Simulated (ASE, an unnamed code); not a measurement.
# BN(111) slab, H on both faces (150 atoms): cheaper and dearer calculations compared

One fixed geometry of BN(111) slab, H on both faces (150 atoms) is solved on a ladder of settings. A setting counts as converged where the r.m.s. difference of forces stays under 1 % of the r.m.s. force.

Calculated with the unnamed code; Kohn-Sham DFT, PBE, PAW (set soft_2), plane waves.

## 1. The starting structure

The cell holds 150 atoms: 50 B, 50 N and 50 H. Its edges and angles: a = 12.784 Å, b = 12.784 Å, c = 16.820 Å, α = 90.0°, β = 90.0°, γ = 60.0°. It derives from BN (zinc-blende). Zinc-blende BN (a = 3.616 Å), (111) slab of 4 atomic planes, 5 x 5 surface cells, H on the broken bonds of both faces, 12 Å of vacuum; displaced by a Gaussian of 0.02 Å. Regions: slab, 100 atoms (50 B and 50 N); hydrogen, 50 atoms (50 H). Vacuum lies along c.

Before any run, some limits are plain. Beside vacuum, support functions can miss their usual error bounds without a warning. Only the Γ point is sampled in the main run, in a cell whose shortest periodic width is 11 Å.

## 2. Plane-wave single point

The first run fixes the reference, at a cutoff of 420 eV.

input.yaml

```yaml
crystal:
  lattice:
    - [12.78449, 0.0, 0.0]
    - [6.39225, 11.07169, 0.0]
    - [0.0, 0.0, 16.81962]
  atoms:
    - { symbol: B, position: [0.1295, 0.13885, 0.44962] }
    - { symbol: "N", position: [0.00049, 0.99988, 0.41839] }
    - { symbol: B, position: [0.06795, 0.0644, 0.57383] }
    - { symbol: "N", position: [0.13342, 0.13304, 0.54183] }
    - { symbol: B, position: [0.13549, 0.33168, 0.44454] }
    - { symbol: "N", position: [0.00255, 0.19823, 0.41733] }
    - { symbol: B, position: [0.06745, 0.26508, 0.57352] }
    - { symbol: "N", position: [0.13165, 0.33586, 0.54423] }
    - { symbol: B, position: [0.13483, 0.53376, 0.44843] }
    - { symbol: "N", position: [0.00126, 0.39914, 0.41835] }
    - { symbol: B, position: [0.06411, 0.46793, 0.57096] }
    - { symbol: "N", position: [0.13317, 0.53404, 0.54204] }
    - { symbol: B, position: [0.13143, 0.73184, 0.44868] }
    - { symbol: "N", position: [0.00056, 0.60199, 0.41824] }
    - { symbol: B, position: [0.06689, 0.66792, 0.5743] }
    - { symbol: "N", position: [0.1325, 0.73302, 0.54149] }
    - { symbol: B, position: [0.13799, 0.93402, 0.45051] }
    - { symbol: "N", position: [0.99962, 0.80424, 0.4167] }
    - { symbol: B, position: [0.06638, 0.86497, 0.57414] }
    - { symbol: "N", position: [0.13609, 0.93145, 0.54499] }
    - { symbol: B, position: [0.33201, 0.13536, 0.44839] }
    - { symbol: "N", position: [0.20005, 0.00016, 0.41886] }
    - { symbol: B, position: [0.26431, 0.06763, 0.57191] }
    - { symbol: "N", position: [0.33302, 0.13296, 0.53895] }
    - { symbol: B, position: [0.33303, 0.33429, 0.44883] }
    - { symbol: "N", position: [0.2025, 0.19832, 0.41654] }
    - { symbol: B, position: [0.26427, 0.2681, 0.57344] }
    - { symbol: "N", position: [0.33569, 0.33328, 0.54273] }
    - { symbol: B, position: [0.33013, 0.53456, 0.44768] }
    - { symbol: "N", position: [0.20125, 0.39965, 0.41719] }
    - { symbol: B, position: [0.26466, 0.46803, 0.57231] }
    - { symbol: "N", position: [0.33209, 0.53236, 0.54106] }
    [... 112 atom lines left out ...]
    - { symbol: H, position: [0.79773, 0.3997, 0.36007] }
    - { symbol: H, position: [0.86591, 0.46391, 0.64473] }
    - { symbol: H, position: [0.80202, 0.59936, 0.35637] }
    - { symbol: H, position: [0.8659, 0.66933, 0.64388] }
    - { symbol: H, position: [0.79874, 0.79905, 0.35551] }
    - { symbol: H, position: [0.86581, 0.86788, 0.64574] }
kpoints:
  mp_grid: { grid: [1, 1, 1] }
hamiltonian:
  xc: pbe
scf:
  occupations: { method: fermi_dirac, width: 0.05 }
output:
  forces: true
  populations: intrinsic
  dos:
    method: { smearing: { sigma: 0.1 } }
    de: 0.1
    projected:
      site_lists:
        B: [B]
        H: [H]
        "N": ["N"]
        hydrogen: [100, 101, 102, 103, 104, 105, 106, 107, 108, 109, 110, 111, 112, 113, 114, 115, 116, 117, 118, 119, 120, 121, 122, 123, 124, 125, 126, 127, 128, 129, 130, 131, 132, 133, 134, 135, 136, 137, 138, 139, 140, 141, 142, 143, 144, 145, 146, 147, 148, 149]
  eigenvalues: true
  write_density: true
  write_potential: true
  volumetric_format: npy
  elf: true
```

Command:

```bash
dft run input.yaml --threads 4 --pin off --max-ram 15872MiB --backend cpu --events-out ev --progress --plain --runs-dir out
```

Numbers of over 12 decimals in the logs are rounded to 6 here.

The log of the run:

```text
Engine: dft, aarch64-unknown-linux-gnu
Pseudopotentials: kind: paw
Pseudopotential: B, paw, valence charge 3, recommended cutoff 420 eV (normal), B.paw
Pseudopotential: N, paw, valence charge 5, recommended cutoff 420 eV (normal), N.paw
Pseudopotential: H, paw, valence charge 1, recommended cutoff 420 eV (normal), H.paw
Functional definition: PBE
  parameter kappa = 0.804
  parameter beta = 0.066725
  exchange = pbe_x(kappa = kappa, mu = beta*pi^2/3)
  correlation = pbe_c(beta = beta)
Crystal: 150 atoms, lattice volume = 2380.748 Å³
Basis set: ecut = 420 eV, 46521 PW (Γ), exchange–correlation on 180×180×240 points (8 copies of the dense FFT grid, shifted against one another)
Bands: 375, of which v1, the nominal top of the filled ones, is band 225 counted from 1 (224 counted from 0)
Symmetry: 1 space group operations
Space group: P1 (ITA 1), of the structure as read, at distance tolerance 1.3e-4 Å
k-points: 1
Non-local potential: B, projectors of the file, l = 0: 2, l = 1: 2, l = 2: 1
Non-local potential: N, projectors of the file, l = 0: 2, l = 1: 2, l = 2: 1
Non-local potential: H, projectors of the file, l = 0: 2, l = 1: 1
PAW form: soft (Blöchl's): semilocal exchange-correlation on the pseudo side does not see the compensation charge
PAW one-centre angular grid: B, 110 points (default); XC on 64 Gauss nodes
PAW one-centre angular grid: N, 110 points (default); XC on 64 Gauss nodes
PAW one-centre angular grid: H, 110 points (default); XC on 64 Gauss nodes
Initial density: superposition of atomic densities (neutral atoms: chi_scale 0, normalization atom), corrected by the library's trained network
Initial wavefunctions: pseudopotential atomic-orbital guess
Functional: x = pbe(κ = 0.804, μ = 0.219515), c = pbe(β = 0.066725)
SCF iter   1: F=—  HF=-27890.136598 eV  |F-HF|=—  |Δ(HF+E_count)|=         —  Δρ=6.91e-3  dr2=5.53e0  ethr=1.77e-3  ⟨swp⟩=9.0  Hψ=2259  notcnv=0  defer=104
preconditioner: auto → Resta (q_TF=auto, 2.067 Å⁻¹)  ε∞=2.1  [insulator: Δε(μ)=1.980 eV  Ē_g=15.704 eV  σ=0.050 eV  W_gap=1.00  n_scr=340 (ndim 8)  ℏωp=16.1 eV  f_vac=0.579  D(μ)=0.00/eV (n_scr^D=0)  ε∞_Penn≈2.1  vacuum switching on, ρ_ref=1.8e-2 e/Å³]
SCF iter   2: F=—  HF=-27888.758768 eV  |F-HF|=—  |Δ(HF+E_count)|=    1.38e0  Δρ=5.07e-3  dr2=3.68e-1  ethr=1.23e-3  ⟨swp⟩=2.0  Hψ=501  notcnv=0  defer=143
SCF iter   3: F=—  HF=-27888.699581 eV  |F-HF|=—  |Δ(HF+E_count)|=   5.92e-2  Δρ=2.16e-3  dr2=6.05e-2  ethr=8.17e-5  ⟨swp⟩=2.0  Hψ=365  notcnv=0  defer=143
SCF iter   4: F=—  HF=-27888.696509 eV  |F-HF|=—  |Δ(HF+E_count)|=   3.07e-3  Δρ=6.49e-4  dr2=8.51e-3  ethr=1.34e-5  ⟨swp⟩=2.0  Hψ=430  notcnv=0  defer=143
SCF iter   5: F=—  HF=-27888.695003 eV  |F-HF|=—  |Δ(HF+E_count)|=   1.51e-3  Δρ=1.52e-4  dr2=4.62e-4  ethr=1.89e-6  ⟨swp⟩=2.0  Hψ=437  notcnv=0  defer=143
SCF iter   6: F=—  HF=-27888.695020 eV  |F-HF|=—  |Δ(HF+E_count)|=   1.70e-5  Δρ=4.46e-5  dr2=4.45e-5  ethr=1.03e-7  ⟨swp⟩=3.0  Hψ=466  notcnv=0  defer=143
SCF iter   7: F=—  HF=-27888.693892 eV  |F-HF|=—  |Δ(HF+E_count)|=   1.13e-3  Δρ=1.58e-5  dr2=4.76e-6  ethr=9.89e-9  ⟨swp⟩=2.0  Hψ=571  notcnv=0  defer=143
SCF iter   8: F=—  HF=-27888.693895 eV  |F-HF|=—  |Δ(HF+E_count)|=   2.65e-6  Δρ=4.58e-6  dr2=4.11e-7  ethr=1.06e-9  ⟨swp⟩=2.0  Hψ=457  notcnv=0  defer=143
SCF iter   9: F=-27888.693895 eV  HF=-27888.693895 eV  |F-HF|=4.22e-9  |Δ(HF+E_count)|=   2.61e-7  Δρ=1.37e-6  dr2=3.95e-8  ethr=2.22e-11  ⟨swp⟩=43.0  Hψ=4909  notcnv=0
SCF 1 converged in 9 iterations: F = -27888.693895 eV  dr2 = 3.95e-8
  greatest PAW one-centre occupation: 0.800 electrons in one spin orbital (limit 2), on the N atom at site 49 (counted from 0), in its partial waves of l = 0
WARN: The output density's exchange-correlation potential varies sharply where the density is thin. Do not read a vacuum level from v_tot or v_xc, or from such a field of the output density. On a cell that repeats whose density bears no net charge and no dipole along the vacuum's axis use v_es (v_loc + v_h of the components); [...]
SCF converged after 9 iterations
Free energy (F): -27888.693895 eV
Harris-Foulkes:  -27888.693895 eV  (|F-HF|=4.22e-9)
Internal energy: -27888.693865 eV  (E = F + TS)
E sigma→0 (E₀):  -27888.693880 eV
Entropy (-TS):   -0.000030 eV (-0.000 meV/atom)
Fermi energy:    0.145598 eV
--- Per-component energies (eV) ---
  E_band       = -3736.130708
  E_kinetic    = 9963.542210
  E_local      = -200264.822303  (includes V_loc(G=0)·N_el)
  E_nonlocal   = 2933.241218
  E_hartree    = 95583.895799
  E_xc         = -5112.387398
  E_vxc        = -6375.575507  (∫ρ·V_xc dr)
  E_paw        = -10353.457697  (= ΣΔE_a)
  E_vpaw       = -1160.280020  (= ΣTr[D̂ρ^β])
  E_aug_tail   = -0.062389  (compensation charges beyond the density's cutoff)
  E_ewald      = 79361.356696
  E_smearing   = -0.000030  (= −TS)
  E_closure    = 0.000000  (closes the sum)
  Σ components = -27888.693895   (vs F -27888.693895, Δ=0.00e0)
--- Forces (eV/Å), atoms counted from 1 ---
  atom   1  B      1.03039265    -1.99612114     1.27227739
  atom   2  N      0.50443786     0.57298393    -0.44217746
  atom   3  B     -0.28180329     0.66504464    -0.80106038
  atom   4  N     -0.44017261     0.41700593    -1.80356280
  atom   5  B     -0.08223564     0.58818748     3.36296782
  atom   6  N     -0.89405303     1.06758421    -1.78090223
  atom   7  B      0.35100546     0.64890821     1.08451005
  atom   8  N      0.10802545    -0.99697900    -3.31071414
  atom   9  B     -0.51811848     0.01783766     1.51697237
  atom  10  N      0.02860272     0.21047708    -0.75337837
  atom  11  B      0.61622299    -0.01289731     2.43315560
  atom  12  N     -0.36175843     0.24620180    -2.10793388
  atom  13  B      0.97586361     0.97618471     1.16006530
  atom  14  N     -0.53122710    -0.43587235    -0.63622263
[...]
atom 149  H      0.18082689     0.05667115     0.44989888
  atom 150  H      0.10629961     0.02835693    -0.14048136
  max |Σ_I F_I| component: 2.58e-4 eV/Å
--- Band table (eV) ---
  k-point 0: bands = ["-21.2535", "-20.6032", "-20.5583", "-20.4855", [... 359 levels ...], "9.6241", "9.6611", "9.6938", "9.7204", "9.7488", "9.7808", "9.7967", "9.8305", "9.8525", "9.8675", "9.8711", "9.8843"]
--- intrinsic populations: 150 sites ---
  site symbol       q [e]
     0      B      2.6746
     1      N      5.3832
     2      B      2.9314
[...]
149      H      0.9555
  spilling = -0.000000 (of n_electrons = 450.000000)
```

Elapsed: 46 s, on 4 threads of Arm Neoverse V1, shared host; peak memory 2.8 GiB; 2.9 min of CPU time.

The program notes that the exchange-correlation potential is rough where the density is thin.

Numbers from this run:

```yaml
free_energy: -27888.6939 eV
free_energy_per_atom: -185.9246 eV/atom
scf_cycles: 9
r_m_s_force_component: 1.013 eV/Å
longest_force: 5.971 eV/Å
fermi_energy: 0.1456 eV
spacing_of_highest_filled_and_lowest_empty_level: 1.15 eV
```

The r.m.s. force component of 1.0 eV/Å sets the scale for the differences below.

## 3. JTH PAW set (1320 eV)

Another set of potentials is tried, to see how much of the result hangs on them. Both sets freeze the same number of core electrons. Besides, the cutoff goes from 420 to 1320 eV.

This step: Kohn-Sham DFT, PBE, PAW (jth set), plane waves (unnamed code).

Edit input.yaml of step 2 so:

```diff
@@ -11,2 +11,3 @@
   xc: pbe
+  pseudopotentials: { kind: paw, source: jth }
 scf:
@@ -15,5 +16,5 @@
   forces: true
-  populations: intrinsic
+  populations: true
   dos:
-    method: { smearing: { sigma: 0.1 } }
+    method: { smearing: { sigma: 0.08 } }
     de: 0.1
@@ -26,5 +27 @@
   eigenvalues: true
-  write_density: true
-  write_potential: true
-  volumetric_format: npy
-  elf: true
```

The log of the run:

```text
Warning: <dir> the checks of this B dataset prove no rule for summing its radial tables, as where they were carried onto another mesh than they were made on, and Gregory's rule is taken, under which a leading mesh point left out moves its sums only by what lay on the interval it spanned. [...]
Warning: <dir> the checks of this N dataset prove no rule for summing its radial tables, as where they were carried onto another mesh than they were made on, and Gregory's rule is taken, under which a leading mesh point left out moves its sums only by what lay on the interval it spanned. [...]
Warning: <dir> the checks of this H dataset prove no rule for summing its radial tables, as where they were carried onto another mesh than they were made on, and Gregory's rule is taken, under which a leading mesh point left out moves its sums only by what lay on the interval it spanned. [...]
[...]
Crystal: 150 atoms, lattice volume = 2380.748 Å³
Basis set: ecut = 1320 eV, 259275 PW (Γ), exchange–correlation on 320×320×400 points (8 copies of the dense FFT grid, shifted against one another)
Bands: 375, of which v1, the nominal top of the filled ones, is band 225 counted from 1 (224 counted from 0)
Symmetry: 1 space group operations
[...]
k-points: 1
[...]
SCF iter   1: F=—  HF=-27975.172061 eV  |F-HF|=—  |Δ(HF+E_count)|=         —  Δρ=9.95e-2  dr2=2.75e2  ethr=3.10e-3  ⟨swp⟩=13.0  Hψ=4578  notcnv=0  defer=106
[...]
SCF iter  10: F=—  HF=-27889.524889 eV  |F-HF|=—  |Δ(HF+E_count)|=   1.35e-6  Δρ=4.75e-6  dr2=3.49e-7  ethr=2.32e-9  ⟨swp⟩=2.0  Hψ=669  notcnv=0  defer=137
SCF iter  11: F=-27889.524889 eV  HF=-27889.524889 eV  |F-HF|=1.78e-8  |Δ(HF+E_count)|=   6.80e-8  Δρ=1.71e-6  dr2=2.92e-8  ethr=2.22e-11  ⟨swp⟩=168.0  Hψ=6685  notcnv=0
SCF 1 converged in 11 iterations: F = -27889.524889 eV  dr2 = 2.92e-8
[...]
SCF converged after 11 iterations
Free energy (F): -27889.524889 eV
[...]
Internal energy: -27889.524858 eV  (E = F + TS)
E sigma→0 (E₀):  -27889.524873 eV
Entropy (-TS):   -0.000031 eV (-0.000 meV/atom)
Fermi energy:    0.144404 eV
[...]
Σ components = -27889.524889   (vs F -27889.524889, Δ=0.00e0)
--- Forces (eV/Å), atoms counted from 1 ---
  atom   1  B      1.03641238    -2.00381142     1.27790573
  atom   2  N      0.50912087     0.57190339    -0.43356736
  atom   3  B     -0.28344523     0.66943791    -0.80831215
  atom   4  N     -0.44387508     0.41743678    -1.80075510
[...]
atom 150  H      0.10620000     0.02844523    -0.14286527
  max |Σ_I F_I| component: 2.92e-4 eV/Å
--- Band table (eV) ---
[...]
--- Löwdin populations: 150 sites ---
  site symbol       q [e]
     0      B      2.6103
     1      N      5.3930
     2      B      2.8554
[...]
149      H      0.9521
  spilling = 0.006092 (of n_electrons = 450.000000)
```

Elapsed: 7.1 min, on 4 threads; peak memory 9 GiB; 27 min of CPU time.

Notices of the run: radial quadrature taken.

Keys that differ from the reference: hamiltonian.pseudopotentials.kind = "paw" and hamiltonian.pseudopotentials.source = "jth".

Forces differ from the reference by 4.5 meV/Å r.m.s., 0.45 % of their size. It took 7.1 min and 11 cycles; the reference's time can't be set against it, since the two runs asked for unlike analyses.

## 4. Functional RPBE

This functional strengthens the gradient correction of exchange, which tends to weaken binding against PBE.

This step: Kohn-Sham DFT, RPBE, PAW (set soft_2), plane waves (unnamed code).

Edit input.yaml of step 3 so:

```diff
@@ -10,4 +10,3 @@
 hamiltonian:
-  xc: pbe
-  pseudopotentials: { kind: paw, source: jth }
+  xc: rpbe
 scf:
```

The log of the run:

```text
[...]
Crystal: 150 atoms, lattice volume = 2380.748 Å³
Basis set: ecut = 420 eV, 46521 PW (Γ), exchange–correlation on 180×180×240 points (8 copies of the dense FFT grid, shifted against one another)
Bands: 375, of which v1, the nominal top of the filled ones, is band 225 counted from 1 (224 counted from 0)
Symmetry: 1 space group operations
[...]
k-points: 1
[...]
SCF iter   1: F=—  HF=-28021.875039 eV  |F-HF|=—  |Δ(HF+E_count)|=         —  Δρ=8.24e-3  dr2=5.93e0  ethr=1.77e-3  ⟨swp⟩=9.0  Hψ=2281  notcnv=0  defer=120
[...]
SCF iter   8: F=—  HF=-28020.294137 eV  |F-HF|=—  |Δ(HF+E_count)|=   4.17e-6  Δρ=5.05e-6  dr2=4.01e-7  ethr=1.24e-9  ⟨swp⟩=2.0  Hψ=446  notcnv=0  defer=143
SCF iter   9: F=-28020.294138 eV  HF=-28020.294138 eV  |F-HF|=2.74e-8  |Δ(HF+E_count)|=   7.96e-7  Δρ=1.50e-6  dr2=7.68e-8  ethr=2.22e-11  ⟨swp⟩=35.0  Hψ=3990  notcnv=0
SCF 1 converged in 9 iterations: F = -28020.294138 eV  dr2 = 7.68e-8
[...]
SCF converged after 9 iterations
Free energy (F): -28020.294138 eV
[...]
Internal energy: -28020.294085 eV  (E = F + TS)
E sigma→0 (E₀):  -28020.294111 eV
Entropy (-TS):   -0.000053 eV (-0.000 meV/atom)
Fermi energy:    0.211946 eV
[...]
Σ components = -28020.294138   (vs F -28020.294138, Δ=0.00e0)
--- Forces (eV/Å), atoms counted from 1 ---
  atom   1  B      1.04576084    -2.00589832     1.28064007
  atom   2  N      0.51459737     0.57213793    -0.64649859
  atom   3  B     -0.28683611     0.67585860    -0.62056481
  atom   4  N     -0.45129626     0.41818939    -1.80350134
[...]
atom 150  H      0.10965740     0.02820549    -0.13338622
  max |Σ_I F_I| component: 4.01e-4 eV/Å
--- Band table (eV) ---
[...]
--- Löwdin populations: 150 sites ---
  site symbol       q [e]
     0      B      2.6519
     1      N      5.3559
     2      B      2.8894
[...]
149      H      0.9465
  spilling = 0.006921 (of n_electrons = 450.000000)
```

Run time: 42 s. Hardware: 4 threads; peak memory 2.8 GiB.

Forces differ from the reference by 66 meV/Å r.m.s., 6.5 % of their size; the gap by -0.061 eV.

(Continued in part 2 of 3.)

[Logs are printed without paths, hosts, clocks, repeated set-up lines and the standing remarks that a program may print on its own settings, such as how far it seeks lower states.]

[Hosts, paths, dates, database ids (printed as entryN), source tags and the programs' standing remarks are cut or masked in the printed files.]
